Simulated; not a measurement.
Entries from a set of simulations; values are calculated unless marked as measured.

```
! title: Simulated STM of 1T-NiI2, 3 layers, AA
! method: plane-wave DFT, PBE-D4, built-in PAW; Tersoff-Hamann images (and 4 further levels or steps)
! program: unnamed code
! settings of one run: cutoff 420 eV, 18×18×1 k-mesh, Fermi-Dirac occupations, smearing width 0.05 eV, collinear spin, surface 1T-NiI2, 3 layers, AA, biases (-1.2, -2, -2.8, 1.2, 2, 2.8) V, heights (3, 4.5) Å, PAW set soft 2, starting moments 0.22 1.23 0.21 -0.2 -1.2 -0.2 0.21 1.23 0.22 μB
! cost: 6 runs, 26 min in all on 4 threads of Arm Neoverse V2, shared host (the runs of this entry)
! notes: The run is spin-polarised, with a total moment of 1.99 μB a cell (absolute 5.91). The program’s warnings: moment headroom below auto, stability check not made and xc potential rough in thin density. Spin-orbit coupling is left out, which matters for the bands of elements this heavy.
! filled states, sample bias -1.2 V, setpoint the mean density at 3 Å: corrugation 0.50 Å, highest over I
! filled states, sample bias -1.2 V, setpoint the mean density at 4.5 Å: corrugation 0.22 Å, highest over I
! filled states, sample bias -2 V, setpoint the mean density at 3 Å: corrugation 0.53 Å, highest over I
! filled states, sample bias -2 V, setpoint the mean density at 4.5 Å: corrugation 0.19 Å, highest over I
! filled states, sample bias -2.8 V, setpoint the mean density at 3 Å: corrugation 0.60 Å, highest over I
! filled states, sample bias -2.8 V, setpoint the mean density at 4.5 Å: corrugation 0.22 Å, highest over I
! empty states, sample bias +1.2 V, setpoint the mean density at 3 Å: corrugation 0.40 Å, highest over I
! empty states, sample bias +1.2 V, setpoint the mean density at 4.5 Å: corrugation 0.19 Å, highest over I
! empty states, sample bias +2 V, setpoint the mean density at 3 Å: corrugation 0.40 Å, highest over I
! empty states, sample bias +2 V, setpoint the mean density at 4.5 Å: corrugation 0.19 Å, highest over I
! empty states, sample bias +2.8 V, setpoint the mean density at 3 Å: corrugation 0.36 Å, highest over I
! empty states, sample bias +2.8 V, setpoint the mean density at 4.5 Å: corrugation 0.12 Å, highest over I
CELL_PARAMETERS angstrom
3.90468 0.00000 0.00000
-1.95234 3.38155 0.00000
0.00000 0.00000 32.53822
ATOMIC_POSITIONS crystal
I 0.66667 0.33333 0.26123
Ni 0.00000 0.00000 0.30768
I 0.33333 0.66667 0.35392
I 0.66667 0.33333 0.45388
Ni 0.00000 0.00000 0.50000
I 0.33333 0.66667 0.54612
I 0.66667 0.33333 0.64608
Ni 0.00000 0.00000 0.69232
I 0.33333 0.66667 0.73877
```

[Logs are printed without paths, hosts, clocks, repeated set-up lines and the standing remarks that a program may print on its own settings, such as how far it seeks lower states.]

[Hosts, paths, dates, database ids (printed as entryN), source tags and the programs' standing remarks are cut or masked in the printed files.]
